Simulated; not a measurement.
# Generalised stacking fault on (111) (glide set) of a Ge-Sn solid solution (48 atoms): cost and accuracy of settings, part 3 of 3

Aim: see how far forces, energy and pressure of generalised stacking fault on (111) (glide set) of a Ge-Sn solid solution (48 atoms) move when the settings change, and what each change costs. A setting counts as converged where the r.m.s. difference of forces stays under 1 % of the r.m.s. force.

Kohn-Sham DFT, PBE, PAW (set soft_2), plane waves.

The cell: 34 Ge and 14 Sn. The host structure and its lattice constant were typed by rule, without a check against the phase diagram.

So far. Step 8 (Support functions medium): Forces differ from the reference by 1.7 meV/Å r.m.s., 0.078 % of their size, well within a tolerance of 1 %; the energy by -1.4 meV/atom. It took 58 s and 13 cycles; the reference's time can't be set against it, since the two runs asked for unlike analyses. Step 9 (Other settings): Forces differ from the reference by 35 meV/Å r.m.s., 1.6 % of their size; the pressure by +1.2 GPa.

### 11. The reference in detail

With the settings judged, the reference run is read for its physics.

Neighbours are counted within 2.93 Å (Ge-Ge), 3.03 Å (Ge-Sn), 2.84 Å (Sn-Sn).

Length of the force by element and coordination:

```
element  coordination  atoms  mean length of the force (eV/Å)  spread   least  most
     Ge           all     34                             2.29    2.87  0.0735  11.8
     Ge             3      6                             7.90    2.71    5.81  11.8
     Ge             4     28                             1.09   0.511  0.0735  1.65
     Sn           all     14                             2.75    2.88   0.125  9.88
     Sn             3      2                             9.66   0.222    9.44  9.88
     Sn             4     12                             1.60   0.618   0.125  2.19
```

Löwdin charges by element and coordination (they lack the spilled electrons, 0.024 e an atom on average):

```
element  coordination  atoms  mean charge (e)  spread   least    most
     Ge           all     34           -0.065  0.0606  -0.207   0.034
     Ge             3      6          -0.0653  0.0441  -0.099  0.0259
     Ge             4     28          -0.0649  0.0636  -0.207   0.034
     Sn           all     14            0.242  0.0506   0.162   0.329
     Sn             3      2            0.213  0.0419   0.171   0.255
     Sn             4     12            0.246  0.0503   0.162   0.329
```

Density of states as counts of states in windows of 1 eV (from the Fermi level), total and the larger projections:

```
from (eV)  to (eV)  total  Ge p  Sn p  Ge s  Sn s
      -18      -13    0.0   0.0   0.0   0.0   0.0
      -13      -12    0.5   0.0   0.0   0.3   0.2
      -12      -11    9.3   1.1   0.7   5.3   2.0
      -11      -10   17.9   2.9   1.6  10.1   3.2
      -10       -9   16.8   3.2   1.6   8.9   2.9
       -9       -8    6.3   1.5   0.7   3.0   1.1
       -8       -7   16.5   4.7   2.4   7.1   2.1
       -7       -6   12.6   4.0   1.8   4.5   2.1
       -6       -5    7.0   2.5   1.0   2.2   1.2
       -5       -4    7.9   3.3   1.6   1.9   1.0
       -4       -3   28.7  18.7   7.5   1.5   0.7
       -3       -2   31.4  22.6   7.6   0.7   0.3
       -2       -1   27.5  19.8   6.7   0.5   0.2
       -1        0    9.6   6.5   2.1   0.7   0.2
        0        1   10.3   4.7   1.8   2.7   0.6
        1        2   26.3  13.0   4.7   5.2   1.8
        2        3   28.8  14.6   5.1   4.1   2.3
        3        4   29.1  16.6   6.0   1.7   1.1
```

The curve was stored every 0.10 eV, coarse against its broadening of 0.08 eV, so these counts are rough.

Between -26 and -18 eV lie 480 more states.

The levels nearest the highest filled one (over half full), pooled over k-points and spins:

```
level less the highest filled one (eV)  occupation
                                -0.267           2
                                -0.134           2
                               -0.0742           2
                               -0.0431        2.00
                                -0.038        2.00
                                     0        1.61
                                0.0301       0.397
                                0.0912           0
                                 0.137           0
                                 0.303           0
                                 0.368           0
                                 0.456           0
```

Valence density in the ca plane at fractional y = 0.000, with atoms of Ge and Sn within 0.2 Å of it. It is the smooth field of the valence electrons, not physical close to the nuclei.

Values in e/Å³, 12 rows by 16 columns, each cell a mean:
```
11  1  4  8  0  0  0  0  0  0  0  0  0  0  0  0
 0  0  1  3  0  0  0  0  0  0  2  1  0  1  0  0
 0  0  0  0  0  0  0  0  0  0  6  6  1  7  1  0
 0  0  0  0  0  0  0  0  0  0  1  2  1  7  1  0
 0  0  0  0  0  0  0  0  0  0  0  0  0  1  0  0
14  1  1  1  0  0  0  0  0  0  0  0  0  0  0  0
10  1  6 16  0  0  0  0  0  0  0  0  0  0  0  0
 0  0  1  3  0  0  0  0  0  0  2  1  0  0  0  0
 0  0  0  0  0  0  0  0  0  0 11 10  1 11  1  0
 0  0  0  0  0  0  0  0  0  0  1  1  0 13  1  0
 0  0  0  0  0  0  0  0  0  0  0  0  0  0  0  0
13  1  1  1  0  0  0  0  0  0  0  0  0  0  0  0
```
Columns run along c (16.0 Å, from fractional 0.00 to 0.77 of the cell), rows up along a (8.3 Å). Atoms in or near the plane, at fractional coordinates: Ge at (0.02, 0.49), Ge at (0.15, 0.44), Ge at (0.02, 0.99), Sn at (0.15, 0.94), Ge at (0.52, 0.28), Ge at (0.64, 0.23), Sn at (0.52, 0.78), Sn at (0.64, 0.73).

Electrostatic potential energy in the ca plane at fractional y = 0.000, with atoms of Ge and Sn within 0.2 Å of it. With pseudopotentials it is smooth inside the atoms' cores, unlike the true potential.

Values in eV, 12 rows by 16 columns, each cell a mean:
```
-24  -6   1   6   4  11  11  10  11  10   5   8  10   9   7  10
  0   6  -2  -3   5  11  12  12  11   8  -4  -3   5  -2   6  11
 10  11   8   4   8  11  11  11  12   7   3   3  -5   6  -1  11
 11  12  11   6   6  10   8   9  11   9  -2  -5  -2   8  -2  10
 -1   9   9   7   7  10   6   6  10   9   7   7   8  -3   3  11
-25  -2  -6  -7   9  11   9   8  10   9   8  11  11   9   8  11
-24  -5 -16 -24   6  12  11  11  11  10   7   9  11  10   7  10
 -1   7  -4 -16   8  12  12  11  12   9 -12  -6   7   1   8  11
  9  11  10   7  10  11  11  11  11   8 -21 -20  -3 -25  -2  11
 11  12  11   8   8  10   8   7  10  10  -5  -9   0 -25  -6  11
 -1   9   8   6   8  10   6   4   9   9   8   9   9   0   6  11
-25  -3  -4  -3   8  11   8   6   9   9   8  11  11  10   8  11
```
Columns run along c (16.0 Å, from fractional 0.00 to 0.77 of the cell; values clipped at the 3rd and 97th percentile), rows up along a (8.3 Å). Atoms in or near the plane, at fractional coordinates: Ge at (0.02, 0.49), Ge at (0.15, 0.44), Ge at (0.02, 0.99), Sn at (0.15, 0.94), Ge at (0.52, 0.28), Ge at (0.64, 0.23), Sn at (0.52, 0.78), Sn at (0.64, 0.73).

Forces differ by site in this geometry: Ge atoms with 3 neighbours bear 7.9 eV/Å on average, against 1.1 eV/Å for those with 4. Mean Löwdin charges: Ge -0.07, Sn +0.24 e. Charges this small depend on the projection, at times even in sign. Within 0.4 eV of the Fermi level the largest share is Ge p (54 % of the projected weight).

### 12. Distances and neighbours

Bonds and neighbours are counted at the geometry of the runs.

Density 5.56 g/cm³, 25.71 Å³ an atom.

Pair distribution functions g(r), in bins of 0.2 Å:

```
r (Å)  total  Ge-Ge  Ge-Sn  Sn-Sn
 2.00   0.40   0.39   0.48   0.00
 2.20   0.00   0.00   0.00   0.00
 2.40   0.00   0.00   0.00   0.00
 2.60   5.74   5.71   5.70   6.10
 2.80   0.00   0.00   0.00   0.00
 3.00   0.00   0.00   0.00   0.00
 3.20   0.17   0.17   0.21   0.00
 3.40   0.00   0.00   0.00   0.00
 3.60   0.00   0.00   0.00   0.00
 3.80   0.00   0.00   0.00   0.00
 4.00   0.22   0.11   0.40   0.00
 4.20   6.56   6.39   7.19   4.88
 4.40   0.16   0.18   0.17   0.00
 4.60   0.18   0.20   0.10   0.47
 4.80   4.02   3.80   4.48   3.17
 5.00   0.82   0.87   0.72   1.03
 5.20   0.08   0.09   0.07   0.00
 5.40   0.19   0.17   0.21   0.17
 5.60   0.03   0.00   0.07   0.00
 5.80   1.00   1.04   0.93   1.16
 6.00   0.76   0.84   0.67   0.71
 6.20   0.04   0.04   0.05   0.00
 6.40   2.48   2.45   2.50   2.56
 6.60   0.23   0.19   0.29   0.23
 6.80   0.11   0.09   0.11   0.21
 7.00   0.17   0.16   0.21   0.10
 7.20   4.16   4.39   3.75   4.81
 7.40   0.28   0.30   0.21   0.55
```

Bonds by pair of elements; cutoffs follow the first minimum of g(r), held within bounds set by covalent radii, and pairs that aren't listed don't count as bonded:

```
pair A-B  cutoff (Å)  bonds  mean length (Å)  spread (Å)  shortest (Å)  B about A  A about B
   Ge-Ge        2.93     46             2.54       0.103          2.08       2.71       2.71
   Ge-Sn        3.03     38             2.53       0.109          2.07       1.12       2.71
   Sn-Sn        2.84      8             2.57        0.04          2.54       1.14       1.14
```

How many atoms have how many bonded neighbours:

```
element  mean  3   4
     Ge  3.82  6  28
     Sn  3.86  2  12
```

Rings of the network by King's shortest-path rule, up to 12 atoms, one path for each pair of neighbours; H, halogens, alkali and alkaline-earth atoms are left out, and the last column divides by all other atoms, bonded or not:

```
ring size (atoms)  rings  per network atom
                6     75              1.56
                8      6             0.125
```

First main peaks of g(r), for some of the pairs, lie near 2.56 Å (Ge-Ge), 2.55 Å (Ge-Sn) and 2.57 Å (Sn-Sn). With the cutoffs above, 82 % of Ge atoms have 4 and 86 % of Sn atoms have 4 bonded neighbours. Rings of 6 atoms are the most common (93 % of those counted); sizes run from 6 to 8.

The surroundings of Ge38, which has 3 bonded neighbours where the commonest count for Ge is 4, nearest first, numbered as they follow in the input and with coordinates relative to it.

```
atom      x      y      z  distance (Å)  bonds  Löwdin charge (e)     Fx     Fy  Fz (eV/Å)
Ge38   0.00   0.00   0.00          0.00      3              -0.09  -8.51   6.36      -4.71
 Sn5   1.42  -1.19   0.92          2.07      3               0.26   7.60  -4.64       4.28
Ge37   0.01  -0.01  -2.55          2.55      4               0.03  -0.16   0.26      -0.01
Ge21  -0.68   2.40   0.95          2.67      3              -0.09   4.52  -3.49       1.04
 Ge1  -2.74  -1.19   0.94          3.14      3              -0.05   5.00  -3.11       1.11
 Ge6   1.41  -1.22   3.48          3.95      4              -0.12  -1.19   0.70       0.70
Ge48  -2.05  -3.59  -0.02          4.14      3               0.03  -4.81   3.18      -2.35
Ge36   0.01  -2.39  -3.40          4.16      4              -0.05  -0.93   0.40      -0.51
Ge46   4.16   0.00   0.01          4.16      3              -0.10  -4.71   3.31      -1.32
Ge48  -2.05   3.62  -0.02          4.17      3               0.03  -4.81   3.18      -2.35
```

The column of bonds counts only the pairs Ge-Ge within 2.93 Å, Ge-Sn within 3.03 Å, Sn-Sn within 2.84 Å; other neighbours, such as metal atoms beside each other in a compound, aren't counted, and periodic images can show an atom twice.

### 13. Summary of results

```json
{
  "free energy per atom": "-4799.0046 eV/atom",
  "density": "5.559 g/cm³",
  "pressure": "7.513 GPa",
  "r.m.s. force component": "2.175 eV/Å",
  "wall time of the 8 DFT runs": "6.6 min"
}
```

**Reading.** No finished run tests a higher cutoff or a denser k-mesh on its own, so convergence there is open, and in a cell without a clear gap sampling can be the largest error. Of the numerical variants, support functions medium (0.078 %) and support functions high (0.13 %) stay within 1 % of the reference; cutoff 250 eV (3.2 %) and cutoff 200 eV (7.6 %) lie over 1 %. Among the changes of functional, dispersion, potentials or spin set against this reference that can be judged, dispersion D3(BJ) moves the forces most, by 51 meV/Å r.m.s. (2.3 %). Left aside here: hamiltonian.xc = "revpbe", scf.eigensolver.kind = "davidson", scf.occupations.method = "cold" and scf.occupations.width = 0.1 (35 meV/Å). At 48 atoms the fastest of the runs at a preset level, support functions medium, takes roughly 2.1 times the time of plane waves (whose run also made extra analyses, so the like-for-like ratio is larger), in 13 SCF cycles against 10. Differences between support functions and plane waves include what basis error the plane-wave run still has.

Counting bands leaves a spacing of only 0.030 eV (on the run's k-points), which the smearing bridges: 2 levels are partly filled by over 2 %, so a gap, if any, is small at this level. Forces differ by site in this geometry: Ge atoms with 3 neighbours bear 7.9 eV/Å on average, against 1.1 eV/Å for those with 4. With the cutoffs above, 82 % of Ge atoms have 4 and 86 % of Sn atoms have 4 bonded neighbours.

What to keep in mind: The geometry was built by rule, was displaced at random and isn't relaxed at this level: its force components are 2.2 eV/Å r.m.s. The pressure of 7.5 GPa belongs to a cell and atoms that aren't relaxed at this level.

Measured cost of this study's runs, whether or not they are used above (Sn7Ge17, 48 atoms, k-mesh 2×2×1), all on 8 threads of Intel Xeon Platinum 8488C (Sapphire Rapids), shared host:

| run | level | cutoff | wall time |
| --- | --- | --- | --- |
| SCF and DOS | PBE | 420 eV | 27 s |
| SCF and DOS (altered settings) | PBE | 200 eV | 12 s |
| SCF | PBE, high-accuracy support functions | 420 eV | 3.2 min |
| SCF and DOS | PBE+D3(BJ) | 420 eV | 26 s |
| SCF and DOS | RPBE | 420 eV | 28 s |
| SCF and DOS (altered settings) | PBE | 250 eV | 14 s |
| SCF | PBE, medium-accuracy support functions | 420 eV | 58 s |
| SCF and DOS | revPBE | 420 eV | 39 s |

[Logs are printed without paths, hosts, clocks, repeated set-up lines and the standing remarks that a program may print on its own settings, such as how far it seeks lower states.]

[Hosts, paths, dates, database ids (printed as entryN), source tags and the programs' standing remarks are cut or masked in the printed files.]
